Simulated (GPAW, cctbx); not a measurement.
# What do these deviations say about the bonding?

(SrO)2(MgS)2, P4/nmm (no. 129, origin choice 1), a = 3.6777 Å, b = 3.6777 Å, c = 10.4745 Å, α = 90.00°, β = 90.00°, γ = 90.00°.

```
atom  mult.    x    y       z
 Sr1      2  1/2    0  0.8792
  S1      2    0  1/2  0.3869
 Mg1      2  1/2    0  0.3564
  O1      2    0  1/2  0.8668
```

The cell is a (SrO)2(MgS)2 superlattice along [001] of the rock-salt type, started at the mean lattice constant and relaxed freely, with no substrate.

Absolute values of the static structure factors of the conventional cell from DFT (PBE, GPAW) against free spherical atoms, in electrons:

```
hkl   d (Å)  free atoms  crystal
001  10.475       26.18    26.33
002   5.237        1.48     1.46
003   3.491       21.67    22.32
101   3.470       36.55    36.56
102   3.010       44.66    43.44
004   2.619      109.22   110.31
110   2.600      112.43   113.48
103   2.532       50.70    50.53
111   2.524       23.34    23.80
112   2.329        1.22     1.25
```

**Question.** Which way does charge move, and which reflections show it best?

Project each element's phase sum on the total phase. |F| rises if density moves to atoms that scatter in phase and falls if it moves to atoms that scatter against it; the rule is for low angles, since changes of shape take over beyond. Where all elements are in phase the terms compete, and the compactness of the donor's and the acceptor's density matters too.

| hkl | Sr in phase | S in phase | Mg in phase | O in phase | change (e) | (%) |
| --- | --- | --- | --- | --- | --- | --- |
| 001 | +1.5 | -1.5 | -1.2 | +1.3 | +0.15 | +0.6 |
| 002 | +0.1 | +0.3 | -0.5 | -0.2 | -0.03 | -2.0 |
| 003 | +1.3 | -1.1 | -1.8 | +1.6 | +0.65 | +3.0 |
| 101 | +1.4 | +1.3 | -1.6 | -1.5 | +0.01 | 0.0 |
| 102 | +2.0 | -2.0 | +1.9 | -2.0 | -1.22 | -2.7 |
| 004 | +2.0 | +1.9 | +1.8 | +2.0 | +1.10 | +1.0 |
| 110 | +2.0 | +2.0 | +2.0 | +2.0 | +1.05 | +0.9 |
| 103 | +1.5 | +1.7 | -0.8 | -1.2 | -0.17 | -0.3 |

Low-angle reflections that set elements apart and change by more than 0.05 e: 001, 003, 102 and 103 (002 and 101 hardly move and tell little). The signs fit a gain of density on S and O and a loss on Sr and Mg, apart from 103. The best witness is 003, +3.0 %, where O enters with +1.6. The real-space density agrees: Voronoi charges Sr +0.29, S -0.34, Mg +0.44, O -0.39 e. The shortest bond, Mg–O, has Δρ = +0.01 e/Å³ at its midpoint, which with the charge transfer marks a mainly ionic contact.

Wall times of the underlying runs (SrMgSO), on shared hosts:

| program | run | level | atoms | k-mesh | cutoff | hardware | wall time |
| --- | --- | --- | --- | --- | --- | --- | --- |
| GPAW | relaxation | PBE | 8 | 6×6×2 | 900 eV | 4 MPI ranks of Arm Neoverse V2 | 8.6 min |
| GPAW | SCF and density | PBE | 8 | 7×7×3 | 550 eV | 4 MPI ranks of Arm Neoverse V2 | 16 s |
| cctbx | structure factors | – | – | – | – | 1 thread of Arm Neoverse V2 | 0.25 s |

Each time is that of one step. Some steps read the files of earlier runs, which need not all be listed here.

[Outputs are excerpts: Python notices, other lines and further rows are left out; steps that failed or that the build refused (PBEsol, TPSS) are not shown.]

[Logs are printed without paths, hosts, clocks, repeated set-up lines and the standing remarks that a program may print on its own settings, such as how far it seeks lower states.]
